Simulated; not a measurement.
# Quasiparticle gap of AlP (zincblende (110) film, 3 layers)

How far does one-shot GW move the LDA gap of AlP (zincblende (110) film, 3 layers)?

Program: an electronic-structure code. Level of theory: LDA, then G0W0 on it, plane waves, PAW. Results are calculated unless marked as measured.

## 1. The starting structure

The cell holds 6 atoms: 3 Al and 3 P. Cell: a = 3.854 Å, b = 5.451 Å, c = 31.600 Å, α = 90.0°, β = 90.0°, γ = 90.0°. It derives from AlP. Vacuum lies along c.

The structure was relaxed with LDA (ions only). The runs that relaxed it are not among those shown. The Coulomb interaction is cut off across the vacuum.

## 2. The LDA band structure

Levels along a band path, at the cheap level, show where the edges lie and whether the meshes to come will hold them.

This step: DFT, LDA, plane waves, PAW; PAW set soft_1.

Input file input.yaml:

```yaml
crystal:
  lattice:
    - [3.8544390642, 0.0, 0.0]
    - [0.0, 5.451, 0.0]
    - [0.0, 0.0, 31.6]
  atoms:
    - { symbol: Al, position: [0.0, 0.0383532066, 0.4507763172] }
    - { symbol: P, position: [0.5, 0.2501740237, 0.433693182] }
    - { symbol: Al, position: [0.5, 0.4581954015, 0.5] }
    - { symbol: P, position: [0.0, 0.7147501378, 0.5] }
    - { symbol: Al, position: [0.0, 0.0383532066, 0.5492236828] }
    - { symbol: P, position: [0.5, 0.2501740237, 0.566306818] }
  periodic: [true, true, false]
kpoints:
  mp_grid: { grid: [6, 4, 1] }
  band_path:
    path: [[0, 0, 0], [0.5, 0, 0], [0.5, 0.5, 0], [0, 0.5, 0], [0, 0, 0]]
    npoints: 10
hamiltonian:
  xc: lda
  pseudopotentials: { kind: paw, paw: { folder: soft_1 }, xc_functional: pbe }
scf:
  occupations: { method: fermi_dirac, width: 0.02 }
  n_extra_bands: 6
output:
  eigenvalues: true
  write_density: true
  write_potential: true
  elf: true
  volumetric_format: npy
```

Started as:

```console
dft run input.yaml --threads 8 --pin off --max-ram 17510MiB --backend cpu --events-out ev --progress --plain --runs-dir out
```

Numbers of over 12 decimals in the logs are rounded to 6 here.

The log of the run:

```text
scf.n_extra_bands = 6 over 12 filled bands (N_el = 24.0): the run solves 18 bands
Engine: dft, aarch64-unknown-linux-gnu
Pseudopotentials: kind: paw
Pseudopotential: Al, paw, valence charge 3, recommended cutoff 420 eV (normal), soft_1/Al.paw
Pseudopotential: P, paw, valence charge 5, recommended cutoff 420 eV (normal), soft_1/P.paw
Functional definition: SPW92
  exchange = slater_x
  correlation = pw_c
Crystal: 6 atoms, lattice volume = 663.933 Å³
Basis set: ecut = 420 eV, 12991 PW (Γ)
Bands: 18, of which v1, the nominal top of the filled ones, is band 12 counted from 1 (11 counted from 0)
Symmetry: 4 space group operations
Space group: Pmm2 (ITA 25), of the structure as read, at distance tolerance 8.7e-5 Å
k-points: 12 of 24 (time reversal used)
Non-local potential: Al, projectors of the file, l = 0: 2, l = 1: 2, l = 2: 1
Non-local potential: P, projectors of the file, l = 0: 2, l = 1: 2, l = 2: 1
PAW form: soft (Blöchl's): semilocal exchange-correlation on the pseudo side does not see the compensation charge
PAW frozen core: Al, regenerated for the run's functional, and the local potential with it (the file was generated under x = pbe(κ = 0.804, μ = 0.219515), c = pbe(β = 0.066725))
PAW frozen core: P, regenerated for the run's functional, and the local potential with it (the file was generated under x = pbe(κ = 0.804, μ = 0.219515), c = pbe(β = 0.066725))
PAW one-centre angular grid: Al, 110 points (default); XC on 64 Gauss nodes
PAW one-centre angular grid: P, 110 points (default); XC on 64 Gauss nodes
Initial density: superposition of atomic densities (neutral atoms: chi_scale 0, normalization atom)
Initial wavefunctions: pseudopotential atomic-orbital guess
Functional: x = slater, c = lda
SCF iter   1: F=—  HF=-3719.177569 eV  |F-HF|=—  |Δ(HF+E_count)|=         —  Δρ=2.15e-2  dr2=5.88e0  ethr=3.10e-3  ⟨swp⟩=14.2  Hψ=2219  notcnv=0
preconditioner: auto → Resta (q_TF=auto, 1.569 Å⁻¹)  ε∞=1.7  [insulator: Δε(μ)=1.193 eV  Ē_g=8.224 eV  σ=0.020 eV  W_gap=1.00  n_scr=36 (ndim 8)  ℏωp=7.1 eV  f_vac=0.719  D(μ)=0.00/eV (n_scr^D=0)  ε∞_Penn≈1.7  vacuum switching on, ρ_ref=4.9e-3 e/Å³]
SCF iter   2: F=—  HF=-3717.238559 eV  |F-HF|=—  |Δ(HF+E_count)|=    1.94e0  Δρ=7.85e-3  dr2=4.15e-1  ethr=3.10e-3  ⟨swp⟩=4.2  Hψ=635  notcnv=0  defer=16
SCF iter   3: F=—  HF=-3717.117159 eV  |F-HF|=—  |Δ(HF+E_count)|=   1.21e-1  Δρ=2.84e-3  dr2=5.87e-2  ethr=1.73e-3  ⟨swp⟩=3.0  Hψ=412  notcnv=0  defer=16
SCF iter   4: F=—  HF=-3717.104131 eV  |F-HF|=—  |Δ(HF+E_count)|=   1.30e-2  Δρ=7.14e-4  dr2=9.85e-3  ethr=2.45e-4  ⟨swp⟩=3.5  Hψ=462  notcnv=0  defer=16
SCF iter   5: F=—  HF=-3717.101991 eV  |F-HF|=—  |Δ(HF+E_count)|=   2.14e-3  Δρ=1.83e-4  dr2=5.47e-4  ethr=4.11e-5  ⟨swp⟩=3.2  Hψ=467  notcnv=0  defer=16
SCF iter   6: F=—  HF=-3717.101963 eV  |F-HF|=—  |Δ(HF+E_count)|=   2.77e-5  Δρ=8.83e-5  dr2=7.51e-5  ethr=2.28e-6  ⟨swp⟩=2.8  Hψ=399  notcnv=0  defer=16
SCF iter   7: F=—  HF=-3717.101949 eV  |F-HF|=—  |Δ(HF+E_count)|=   1.36e-5  Δρ=2.61e-5  dr2=5.67e-6  ethr=3.13e-7  ⟨swp⟩=2.2  Hψ=347  notcnv=0  defer=16
SCF iter   8: F=—  HF=-3717.101951 eV  |F-HF|=—  |Δ(HF+E_count)|=   1.93e-6  Δρ=6.02e-6  dr2=3.46e-7  ethr=2.36e-8  ⟨swp⟩=2.7  Hψ=406  notcnv=0  defer=16
SCF iter   9: F=-3717.101951 eV  HF=-3717.101951 eV  |F-HF|=8.97e-9  |Δ(HF+E_count)|=   1.17e-7  Δρ=1.44e-6  dr2=1.98e-8  ethr=4.17e-10  ⟨swp⟩=15.6  Hψ=1215  notcnv=0
SCF 1 converged in 9 iterations: F = -3717.101951 eV  dr2 = 1.98e-8
  greatest PAW one-centre occupation: 0.791 electrons in one spin orbital (limit 2), on the P atom at site 5 (counted from 0), in its partial waves of l = 0
NSCF: frozen V_eff on 41 k-points
WARN: The output density's exchange-correlation potential varies sharply where the density is thin. Do not read a vacuum level from v_tot or v_xc, or from such a field of the output density. On a cell that repeats whose density bears no net charge and no dipole along the vacuum's axis use v_es (v_loc + v_h of the components); under efield.dipole_correction with no amplitude use v_es + v_field, which holds any externa [...]
SCF converged after 9 iterations
Free energy (F): -3717.101951 eV
Harris-Foulkes:  -3717.101951 eV  (|F-HF|=8.97e-9)
Internal energy: -3717.101942 eV  (E = F + TS)
E sigma→0 (E₀):  -3717.101947 eV
Entropy (-TS):   -0.000009 eV (-0.002 meV/atom)
Fermi energy:    -5.558498 eV
--- Per-component energies (eV) ---
  E_band       = -237.056957
  E_kinetic    = 269.775149
  E_local      = -15152.389859  (includes V_loc(G=0)·N_el)
  E_nonlocal   = 134.010037
  E_hartree    = 7407.838984
  E_xc         = -325.222477
  E_vxc        = -267.635424  (∫ρ·V_xc dr)
  E_paw        = -2923.625527  (= ΣΔE_a)
  E_vpaw       = -36.488054  (= ΣTr[D̂ρ^β])
  E_aug_tail   = -0.000011  (compensation charges beyond the density's cutoff)
  E_ewald      = 6871.992557
  E_core_change = 0.519205  (= ΣΔE_core)
  E_smearing   = -0.000009  (= −TS)
  E_closure    = 0.000000  (closes the sum)
  Σ components = -3717.101951   (vs F -3717.101951, Δ=0.00e0)
--- Band table (eV; the first three rows and the last of 12) ---
  k-point 0: bands = [... 8 lower, -6.5475, -6.3672, -6.2932, -5.9039, -4.0641, -3.6508, -2.2151, -2.1717, ... 2 higher]
  k-point 1: bands = [... 8 lower, -6.6976, -6.5273, -6.2054, -6.0705, -3.8694, -3.0959, -2.6670, -1.9824, ... 2 higher]
  k-point 2: bands = [... 8 lower, -6.7205, -6.7180, -6.5066, -5.7207, -3.9180, -2.9431, -2.6161, -1.9202, ... 2 higher]
  k-point 11: bands = [... 8 lower, -7.8433, -7.4332, -6.1389, -5.8843, -4.2796, -2.6322, -2.3558, -1.7626, ... 2 higher]
```

Wall time 6.2 s (8 threads of Arm Neoverse V1, shared host); peak memory 1.1 GiB.

This step gave:

- filled bands: 12
- gap: 0.3241 eV
- valence top at: Y
- conduction bottom at: X
- least direct gap: 0.4693 eV
- cell height: 31.60 Å
- thickness between outer atoms: 4.191 Å
- ionisation potential (top face): 5.721 eV
- electron affinity (top face): 5.397 eV

The gap is indirect, with the least direct gap 0.15 eV higher.

Electronic bands along the path, in eV, zero at the top of the highest nominally filled band:

| point | band 9 | band 10 | band 11 | band 12 | band 13 | band 14 | band 15 | band 16 |
| --- | --- | --- | --- | --- | --- | --- | --- | --- |
| Γ | -0.83 | -0.65 | -0.57 | -0.18 | 1.66 | 2.07 | 3.51 | 3.55 |
| halfway | -1.87 | -1.64 | -0.75 | -0.38 | 1.66 | 3.04 | 3.41 | 3.80 |
| X | -1.58 | -1.24 | -1.15 | -0.15 | 0.32 | 2.36 | 3.22 | 3.55 |
| halfway | -2.00 | -1.49 | -0.65 | -0.17 | 0.86 | 2.82 | 2.97 | 3.60 |
| S | -2.12 | -1.71 | -0.42 | -0.16 | 1.44 | 3.09 | 3.37 | 3.96 |
| halfway | -1.22 | -1.00 | -0.85 | -0.23 | 2.00 | 3.33 | 3.80 | 4.09 |
| Y | -1.00 | -1.00 | -0.79 | 0.00 | 1.80 | 2.78 | 3.10 | 3.80 |
| halfway | -0.98 | -0.81 | -0.48 | -0.35 | 1.85 | 2.62 | 3.05 | 3.74 |
| Γ | -0.83 | -0.65 | -0.57 | -0.18 | 1.66 | 2.07 | 3.51 | 3.55 |

ELF in the cb plane at fractional x = 0.000, with atoms of Al and P within 0.2 Å of it. It is the smooth field of the valence electrons, not physical close to the nuclei.

Ten even steps from '0' (0.00) to '9' (0.92), each cell a mean:
```
00000000000000000012321158878973113310000000
00000000000000000001235899989999643210000000
00000000000000000000136899846999742100000000
00000000000000000000024788400798631000000000
00000000000000000000002577401686310000000000
00000000000000000000000257777763100000000000
00000000000000000000000024777631000000000000
00000000000000000000000001344210000000000000
00000000000000000000000000111000000000000000
00000000000000000000011111000111111000000000
00000000000000000001123332101223332100000000
00000000000000000001332112211221123210000000
00000000000000000012320101333311113310000000
00000000000000000012321414656522403320000000
```
Columns run along c (16.0 Å, from fractional 0.19 to 0.70 of the cell), rows up along b (5.5 Å). Atoms in or near the plane, at fractional coordinates: Al at (0.45, 0.04), P at (0.50, 0.71), Al at (0.55, 0.04).

Electrostatic potential energy in the cb plane at fractional x = 0.000, with atoms of Al and P within 0.2 Å of it. With pseudopotentials it is smooth inside the atoms' cores, unlike the true potential.

Ten even steps from '0' (-24 eV) to '9' (0 eV), each cell a mean:
```
99999999999999999998611312676412204789999999
99999999999999999998753235423542246889999999
99999999999999999999877764000157778899999999
99999999999999999999998871000048889999999999
99999999999999999999999972000058999999999999
99999999999999999999999986100379999999999999
99999999999999999999999998766789999999999999
99999999999999999999999999888899999999999999
99999999999999999999999999888899999999999999
99999999999999999999988888888888889999999999
99999999999999999999876557788765568999999999
99999999999999999998740003677510015899999999
99999999999999999998504840576316813789999999
99999999999999999997506961576229922689999999
```
Columns run along c (16.0 Å, from fractional 0.19 to 0.70 of the cell; values clipped at the 3rd and 97th percentile), rows up along b (5.5 Å). Atoms in or near the plane, at fractional coordinates: Al at (0.45, 0.04), P at (0.50, 0.71), Al at (0.55, 0.04).

## 3. One-shot GW

Now the one-shot GW correction: screening in the RPA, then the self-energy of the levels asked for. This step takes PAW set soft_1 files.

This step: G0W0 on LDA, plane waves, PAW; PAW set soft_1.

input.yaml, the sections that differ from step 2:

```yaml
kpoints:
  mp_grid: { grid: [4, 2, 1] }
scf:
  occupations: { method: fixed }
  convergence: { dr2_threshold: 1.0e-10 }
gw:
  n_empty_bands: 533
  ecut_chi: 50.0
  qp_bands: [v2, c2]
  qp_kpoints: band_edges
  screening: { model: contour_deformation }
# crystal, hamiltonian: as in step 2
# output: removed
```

The log of the run:

```text
[...]
Crystal: 6 atoms, lattice volume = 663.933 Å³
Basis set: ecut = 420 eV, 12991 PW (Γ)
Bands: 18, of which v1, the nominal top of the filled ones, is band 12 counted from 1 (11 counted from 0)
[... 1 set-up line as in the run before ...]
[...]
k-points: 6 of 8
[...]
SCF iter   1: F=—  HF=-3719.133166 eV  |F-HF|=—  |Δ(HF+E_count)|=         —  Δρ=2.15e-2  dr2=5.92e0  ethr=3.10e-3  ⟨swp⟩=7.2  Hψ=741  notcnv=0  defer=22
[...]
SCF iter  11: F=-3717.024850 eV  HF=-3717.024850 eV  |F-HF|=3.00e-11  |Δ(HF+E_count)|=  1.74e-10  Δρ=9.09e-8  dr2=9.37e-11  ethr=1.00e-12  ⟨swp⟩=17.5  Hψ=940  notcnv=0
SCF 1 converged in 11 iterations: F = -3717.024850 eV  dr2 = 9.37e-11
[...]
NSCF: frozen V_eff on 6 k-points
G₀W₀ screening: q 1/6
[... further progress lines ...]
SCF converged after 11 iterations
Free energy (F): -3717.024850 eV
[...]
Internal energy: -3717.024850 eV  (E = F + TS)
E sigma→0 (E₀):  -3717.024850 eV
Fermi energy:    -5.712112 eV
[...]
--- Band table (eV; the first three rows and the last of 6) ---
  k-point 0: bands = [... 8 lower, -6.5382, -6.3592, -6.2837, -5.8963, -4.0672, -3.6507, -2.2162, -2.1701, ... 2 higher]
  k-point 1: bands = [... 8 lower, -6.7160, -6.7103, -6.4971, -5.7121, -3.9227, -2.9438, -2.6185, -1.9233, ... 2 higher]
  k-point 2: bands = [... 8 lower, -7.5877, -7.3523, -6.4612, -6.0897, -4.0588, -2.6839, -2.3087, -1.9147, ... 2 higher]
  k-point 5: bands = [... 8 lower, -7.8355, -7.4255, -6.1298, -5.8724, -4.2841, -2.6330, -2.3583, -1.7582, ... 2 higher]
--- G₀W₀: contour deformation, 7 samples at zero and on the imaginary axis and 1 off it, 8 q-points, 533 empty bands' worth ---
  eigenvalues of the whole cell's RPA ε∞ on this k-mesh (on a slab, of 1 + 4πα/V) = 1.1799, 2.4468, 3.8397; static W/v taken at q = 0 is 0.516881
  gw.qp_kpoints: band_edges: 6 of 6 stored k-points solved, in 1 pass; an edge of the gap read off the rows below is read off those points alone
  `?` marks the rows in doubt; gw_qp.tsv's column doubts and the gw_qp event give each row's grounds
    ik  band        ε_KS         Σx   Σc(E_QP)       V_xc       Z   E_QP_lin       E_QP  E_QP is
     0    11     -6.2837   -14.9851     1.7164   -12.9477  0.6998    -6.6082    -6.6046  root
     0    12     -5.8963   -16.0073     1.7124   -14.0179  0.7192    -6.1759    -6.1733  root
     0    13     -4.0672    -6.2710    -3.4019   -10.3161  0.7352    -3.4072    -3.4241  root
     0    14     -3.6507    -5.8996    -3.3761    -9.8967  0.7348    -3.0129    -3.0297  root
     1    11     -6.4971   -16.0369     1.9162   -13.7752  0.7095    -6.8480    -6.8426  root ?
     1    12     -5.7121   -15.0698     1.6518   -13.0981  0.7099    -6.0358    -6.0320  root
     1    13     -3.9227    -5.8811    -3.5959   -10.1543  0.7318    -3.2265    -3.2454  root
     1    14     -2.9438    -6.8491    -3.7710   -11.4157  0.7237    -2.1201    -2.1482  root
     2    11     -6.4612   -14.9572     1.8926   -12.6872  0.6947    -6.8445    -6.8387  root
     2    12     -6.0897   -14.2318     1.7374   -12.1218  0.7034    -6.4702    -6.4624  root
     2    13     -4.0588    -6.6292    -3.3083   -10.5289  0.7198    -3.4525    -3.4674  root
     2    14     -2.6839    -6.3544    -3.5794   -10.5866  0.7256    -2.0150    -2.0311  root
     3    11     -6.5662   -14.9037     1.8849   -12.6757  0.6891    -6.9143    -6.9093  root
     3    12     -5.9453   -14.7006     1.7688   -12.5602  0.7041    -6.3246    -6.3169  root
     3    13     -3.7294    -6.1274    -3.6024   -10.3735  0.7202    -3.0675    -3.0857  root
     3    14     -2.3949    -5.0924    -3.7928    -9.4975  0.7180    -1.7662    -1.7827  root
     4    11     -6.8677   -14.5019     2.1439   -11.9255  0.6698    -7.3125    -7.3002  root
     4    12     -5.8545   -14.7240     1.7605   -12.5902  0.6997    -6.2338    -6.2278  root
     4    13     -5.4032    -5.9571    -3.1099    -9.6191  0.7346    -4.8409    -4.8512  root
     4    14     -3.3604    -5.7336    -3.6424   -10.0769  0.7273    -2.6394    -2.6595  root
     5    11     -6.1298   -14.9303     1.7578   -12.8089  0.7041    -6.4984    -6.4934  root
     5    12     -5.8724   -14.7077     1.7289   -12.6257  0.7006    -6.2300    -6.2254  root
     5    13     -4.2841    -5.9357    -3.4095    -9.9528  0.7276    -3.6606    -3.6765  root
     5    14     -2.6330    -6.4345    -3.7840   -10.9518  0.7244    -1.8774    -1.8998  root
```

The job ended after 2.2 min (8 threads; peak memory 11 GiB; 17 min of CPU time).

Numbers from this step:

```
bands summed                                 : 545
plane waves in the screening matrix          : 543
q-points in the mesh                         : 8
G0W0 gap on the mesh                         : 1.181 eV
k of the valence top                         : 0, -0.5, 0
k of the conduction bottom                   : -0.5, 0, 0
starting gap on the mesh                     : 0.3089 eV
Z at the valence top                         : 0.7099
Z at the conduction bottom                   : 0.7346
least direct G0W0 gap on the computed points : 1.377 eV
```

The gap on the mesh goes from 0.31 eV to 1.18 eV, a correction of +0.87 eV. Between the two edge states, bare exchange in place of the xc potential would open the gap by 5.63 eV, and correlation takes back 4.76 eV.

Limits: finite bands, cutoff and mesh; coarse mesh for a sheet. v1 is the top filled band, c1 the lowest empty one. The levels before and after the correction (eV, zero at the valence-band top of each column):

|  | conduction bottom | valence top |
| --- | --- | --- |
| Kohn-Sham | 0.31 | 0.00 |
| G0W0 | 1.18 | 0.00 |

|  | level | occupation | energy (eV) |
| --- | --- | --- | --- |
| Kohn-Sham | (0 -0.5 0) v2 | 2 | -0.785 |
| Kohn-Sham | (0 -0.5 0) v1 | 2 | 0.000 |
| Kohn-Sham | (0 -0.5 0) c1 | 0 | 1.789 |
| Kohn-Sham | (0 -0.5 0) c2 | 0 | 2.768 |
| Kohn-Sham | (-0.5 0 0) v2 | 2 | -1.156 |
| Kohn-Sham | (-0.5 0 0) v1 | 2 | -0.142 |
| Kohn-Sham | (-0.5 0 0) c1 | 0 | 0.309 |
| Kohn-Sham | (-0.5 0 0) c2 | 0 | 2.352 |
| G0W0 | (0 -0.5 0) v2 | 2 | -0.811 |
| G0W0 | (0 -0.5 0) v1 | 2 | 0.000 |
| G0W0 | (0 -0.5 0) c1 | 0 | 2.787 |
| G0W0 | (0 -0.5 0) c2 | 0 | 3.884 |
| G0W0 | (-0.5 0 0) v2 | 2 | -1.268 |
| G0W0 | (-0.5 0 0) v1 | 2 | -0.196 |
| G0W0 | (-0.5 0 0) c1 | 0 | 1.181 |
| G0W0 | (-0.5 0 0) c2 | 0 | 3.372 |

How the two edges are built up, in eV (the quasiparticle level is the starting level plus Σx plus Σc less Vxc):

| run | edge | start | Σx | Σc | Vxc | Z | QP |
| --- | --- | --- | --- | --- | --- | --- | --- |
| G0W0 | valence top | -5.71 | -15.07 | 1.65 | -13.10 | 0.71 | -6.03 |
| G0W0 | conduction bottom | -5.40 | -5.96 | -3.11 | -9.62 | 0.73 | -4.85 |

## 4. Outcome

| Item | Value |
| --- | --- |
| LDA gap | 0.32 eV, indirect |
| G0W0 gap on the mesh | 1.18 eV, from k = (0.000, -0.500, 0.000) to k = (-0.500, 0.000, 0.000) |
| GW settings | 4×2×1 mesh, 533 empty bands, screening to 50 eV, PAW set soft_1 files |
| known limits | not at the basis limit; coarse mesh for a sheet |

In words: G0W0 changes the gap by +0.87 eV, from 0.31 eV to 1.18 eV on the mesh: the valence edge shifts by −0.32 eV and the conduction edge by +0.55 eV on the run's own scale; in a sheet such absolute shifts are far from their band limit. Z is 0.71 and 0.73 at the edges, as usual for well-defined quasiparticles. The GW step took 2.2 min, about 22 times the 6.2 s of the LDA step. The run is at finite bands, cutoff and mesh; with a second rung (235 bands and 28 eV gave 1.08 eV, 545 bands and 50 eV 1.18 eV), a line in one over the bands estimates the limit at 1.25 eV on this mesh. Mesh or cutoff lie under what a gap needs, so these runs test behaviour and cost; their gaps are not to be quoted. In a film the band edges may be surface states, so its gap need not approach the bulk's. At these cutoffs the gaps of films stand short of the band limit, often by tenths of an eV, while the trend with thickness is less touched. The mesh in the plane is coarse for a sheet; gap and any exciton binding can still move on denser ones.

[Paths, hosts, dates, memory and timing lines, banners, echoed tables and standing remarks are left out of the program output.]

[Logs are printed without paths, hosts, clocks, repeated set-up lines and the standing remarks that a program may print on its own settings, such as how far it seeks lower states.]

[Runs of the session that timed out or met a known fault of the program may be left out.]

[Cells called generated may have been cut or substituted from an entry of the Crystallography Open Database or the Materials Project.]

[Hosts, paths, dates, database ids (printed as entryN), source tags and the programs' standing remarks are cut or masked in the printed files.]
